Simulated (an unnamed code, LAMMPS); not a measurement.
# Electronic structure of free surface of ionic liquid triethylsulfonium formate with water at 380 K (81 atoms), part 2 of 2

What does DFT give for free surface of ionic liquid triethylsulfonium formate with water at 380 K (81 atoms) as built?

unnamed code; Kohn-Sham DFT, PBE+D4, PAW (set soft_2), plane waves.

The cell: 21 C, 3 S, 50 H and 7 O. The network of contacts between molecules at the start is that of the classical potential that made the cell. Only the Γ point is sampled, in a cell whose shortest periodic width is 9 Å.

So far. Step 3 (Plane-wave single point): Between -22 and -10 eV lie 60 more states.

### Step 3. Plane-wave single point (continued)

Valence density in the ca plane at fractional y = 0.703, with atoms of C and S and H and O within 0.2 Å of it. It is the smooth field of the valence electrons, not physical close to the nuclei.

Ten steps, logarithmic in the rise over the least value, from '0' (0.0 e/Å³) to '9' (6.0 e/Å³), each cell a mean:
```
00000012332221123554200000000001100000000000
00000001112233335675310000000000000000000000
00000000012455555675310000000001100000000000
00000000024566666665310000000001100000000000
00000000024654665555420000000001000000000000
00000000024655654445421001100000000000000000
00000000013566543233211112221110000000000000
00000000012345442211111233333210000000000000
00000000000123443210123455444320000000000000
00000000000123555321136786544310000000000000
00000000000135676531248997532110000000000000
00000000000246777631247997421000000000000000
10000000001357777631135775310000000000000000
31100000000256555531012332100000000000000000
53210000000123333320000111000111100000000000
65432000000011111100000000012322211000000000
77763100000000000000000000125554321000000000
79985200000110000000000000136765431000000000
69985200012331000000000000135676531000000000
47764100124553100000000000023566631000000000
23432111234653100000000000012357641000000000
11110013344442100110000000001246531000000000
00000023443321011232100000000123210000000000
```
Columns run along c (16.0 Å, from fractional 0.25 to 1.00 of the cell), rows up along a (8.7 Å). Atoms in or near the plane, at fractional coordinates: C at (0.51, 0.49), S at (0.47, 0.78), H at (0.47, 0.43), H at (0.79, 0.08), H at (0.74, 0.24), O at (0.65, 0.51), O at (0.29, 0.20).

Electrostatic potential energy in the ca plane at fractional y = 0.703, with atoms of C and S and H and O within 0.2 Å of it. With pseudopotentials it is smooth inside the atoms' cores, unlike the true potential.

Ten even steps from '0' (-37 eV) to '9' (5 eV), each cell a mean:
```
99999999999988888888887578999999999999999999
99999999999999988888875368999999999999999999
99999999999999886446740278999999999998999999
99999999999999872002641278999999999988999999
99999999999999850000565668999999999999999999
99999999999999861000588757999999999999999999
99999999999999874114788888999999999999999999
99999999999999988767889999999888889999999999
99999999999999998888889999998777878999999999
99999999999999999987678999972267888999999999
99999999999999999871027999920038999999999999
99999999999999999850005999930049999999999999
99999999999999998311027999984599999999999999
99988899999999998547678999999999999999999999
99743589999999999889988999999999999999999999
98500179999999999999999999999999988999999999
98500033799999999999999999999999855788899999
99732200299999999999999999999999821457899999
99987500289999998899999999999999864127899999
99999853799999984489999999999999986336899999
99999999999999874489999999999999988612899999
99999999999998888889999999999999998734899999
99999999999888888899998889999999999888899999
```
Columns run along c (16.0 Å, from fractional 0.17 to 0.92 of the cell; values clipped at the 3rd and 97th percentile), rows up along a (8.7 Å). Atoms in or near the plane, at fractional coordinates: C at (0.51, 0.49), S at (0.47, 0.78), H at (0.47, 0.43), H at (0.79, 0.08), H at (0.74, 0.24), O at (0.65, 0.51), C at (0.24, 0.29), O at (0.29, 0.20).

Mean Löwdin charges: C -0.29, H +0.22, O -0.58, S +0.77 e (they miss 1.6 % of the electrons, so they add up to more than the cell's charge). Within 0.4 eV of the Fermi level the largest share is O p (69 % of the projected weight).

### Step 4. Structure statistics

These statistics describe the geometry on which the runs were made.

Normalised to the volume that the atoms fill. g(r), total and by pair (bins of 0.2 Å):

```
r (Å)  total   H-H    H-C   H-O   H-S    C-C    C-O
 0.90   0.54  0.00   0.56  3.38  0.00   0.00   0.00
 1.10   6.75  0.00  21.10  0.00  0.00   0.00   0.00
 1.30   0.64  0.00   0.00  0.00  0.00   0.00  14.30
 1.50   0.74  0.18   0.00  0.00  0.00  10.02   0.00
 1.70   1.78  4.09   0.00  0.51  0.00   0.00   0.00
 1.90   0.98  1.20   0.14  1.69  0.00   0.00   0.00
 2.10   1.50  0.30   3.94  1.18  0.00   0.00   0.00
 2.30   1.11  1.33   1.18  0.00  2.78   0.00   0.00
 2.50   1.41  1.89   0.50  1.02  9.15   0.00   0.00
 2.70   1.57  1.56   0.80  1.76  2.00   3.12   0.00
 2.90   0.75  0.64   1.01  0.58  1.73   0.00   0.46
 3.10   0.92  1.04   0.78  0.84  3.19   0.00   0.80
 3.30   0.54  0.45   0.30  1.15  0.34   1.36   1.07
 3.50   0.82  0.65   1.00  1.17  0.60   0.43   1.56
 3.70   0.97  0.89   0.95  1.64  1.94   0.18   1.12
 3.90   0.85  0.85   0.84  1.17  0.00   1.19   1.22
 4.10   0.91  0.86   0.79  1.15  0.00   1.99   1.61
 4.30   0.93  0.85   1.01  1.40  0.20   0.69   1.23
 4.50   1.09  1.15   1.03  1.43  0.00   0.99   1.71
 4.70   0.90  0.92   1.00  1.08  0.17   0.92   0.52
 4.90   0.94  1.06   1.04  0.81  0.15   0.53   1.26
 5.10   0.90  0.88   0.98  1.11  0.29   0.69   1.18
 5.30   0.98  1.01   0.90  1.19  0.67   1.10   1.49
 5.50   0.80  0.82   0.59  1.28  0.37   1.01   1.15
 5.70   0.84  0.72   0.81  1.42  1.51   0.39   0.82
 5.90   0.79  0.64   0.85  1.01  0.97   0.44   0.99
 6.10   0.80  0.85   0.81  0.68  0.50   0.82   1.14
 6.30   0.72  0.88   0.51  0.68  0.57   0.32   1.25
```

Bonds by pair of elements; cutoffs follow the first minimum of g(r), held within bounds set by covalent radii, and pairs that aren't listed don't count as bonded:

```
pair A-B  cutoff (Å)  bonds  mean length (Å)  spread (Å)  shortest (Å)  B about A  A about B
     H-C        1.34     48             1.09       0.035         0.987       0.96       2.29
     H-O        1.21      2                1           0             1       0.04      0.286
     C-C        1.85      9             1.51       0.026          1.48      0.857      0.857
     C-O        1.68      6             1.26       0.014          1.24      0.286      0.857
     C-S        2.21      9             1.82       0.041          1.76      0.429          3
```

How many atoms have how many bonded neighbours:

```csv
element,mean,1,2,3,4
C,3.86,0,0,3,18
H,1,50,0,0,0
O,1.14,6,1,0,0
S,3,0,0,3,0
```

Bond angles, per cent of each kind in bins of 5°:

```csv
angle (°),C-C-H,H-C-H,H-C-S
95–100,4.4,2.8,0.0
100–105,11.1,22.2,5.6
105–110,28.9,44.4,38.9
110–115,40.0,25.0,38.9
115–120,13.3,5.6,16.7
120–125,2.2,0.0,0.0
```

Bond angles (no mean is given where the spread exceeds 20°):

| angle | count | mean (°) | spread (°) |
| --- | --- | --- | --- |
| C-C-H | 45 | 110 | 5.1 |
| H-C-H | 36 | 107 | 4.5 |
| H-C-S | 18 | 111 | 3.8 |
| C-S-C | 9 | 95.7 | 2.2 |
| C-C-S | 9 | 109 | 3.2 |

Bond length by coordination (bonds to H left out):

| element | coordination | atoms | mean bond length (Å) |
| --- | --- | --- | --- |
| C | 3 | 3 | 1.26 |
| C | 4 | 18 | 1.62 |
| O | 1 | 6 | 1.26 |

By these cutoffs 86 % of C atoms have 4, all H atoms have 1, 86 % of O atoms have 1 and all S atoms have 3 bonded neighbours. The C-C-H angle averages 110° with a spread of 5°.

The surroundings of H40, which bears the longest force, nearest first, numbered as they follow in the input and with coordinates relative to it.

```
atom      x      y      z  distance (Å)  bonds  Löwdin charge (e)     Fx     Fy  Fz (eV/Å)
 H40   0.00   0.00   0.00          0.00      1               0.26  -2.44  -3.46       2.48
 C28   0.45   0.67  -0.57          0.99      4              -0.40   1.23   3.81      -2.60
 H41   1.23   1.05   0.06          1.62      1               0.25   1.17   0.23      -0.21
 C29  -0.47   1.79  -0.98          2.10      4              -0.47  -0.37   0.61       1.21
 S25   0.89  -0.12  -2.11          2.29      3               0.82   2.13  -0.93       1.29
 H43  -1.07   2.04  -0.09          2.30      1               0.24   0.06   0.47      -0.12
 H33  -0.04  -2.10  -1.19          2.42      1               0.22  -0.55   0.68      -0.24
 H34  -1.26  -0.87  -1.90          2.44      1               0.23   0.17  -0.81      -0.02
 C24  -0.30  -1.41  -2.04          2.50      4              -0.33  -0.63  -0.97      -0.64
 H42  -1.20   1.53  -1.72          2.59      1               0.21  -0.73  -0.55      -0.77
 H35   2.17  -1.38  -0.50          2.62      1               0.25  -0.89  -0.49       3.45
```

The column of bonds counts only the pairs H-C within 1.34 Å, H-O within 1.21 Å, C-C within 1.85 Å, C-O within 1.68 Å, C-S within 2.21 Å; other neighbours, such as metal atoms beside each other in a compound, aren't counted, and periodic images can show an atom twice.

### Step 5. Outcome

- free energy per atom: -157.3452 eV/atom
- r.m.s. force component: 0.9836 eV/Å
- gap (highest filled to lowest empty level): 0.3907 eV
- wall time of the 1 DFT run: 5.7 s

**Reading.** The highest filled and lowest empty levels differ by 0.391 eV (at Γ alone); a semilocal functional tends to put such gaps too low. By these cutoffs 86 % of C atoms have 4, all H atoms have 1, 86 % of O atoms have 1 and all S atoms have 3 bonded neighbours.

Caveats: The force components of 0.98 eV/Å r.m.s. come partly from thermal motion and partly from the difference between the classical potential and DFT, above all in bond lengths inside molecules.

Measured cost of this study's runs, whether or not they are used above (H50C21S3O7, 81 atoms), on shared hosts:

| program | run | level | k-mesh | cutoff | hardware | wall time |
| --- | --- | --- | --- | --- | --- | --- |
| unnamed code | SCF and DOS | PBE+D4 | 1×1×1 | 420 eV | 8 threads of Arm Neoverse V2 | 5.7 s |

[Logs are printed without paths, hosts, clocks, repeated set-up lines and the standing remarks that a program may print on its own settings, such as how far it seeks lower states.]

[Hosts, paths, dates, database ids (printed as entryN), source tags and the programs' standing remarks are cut or masked in the printed files.]
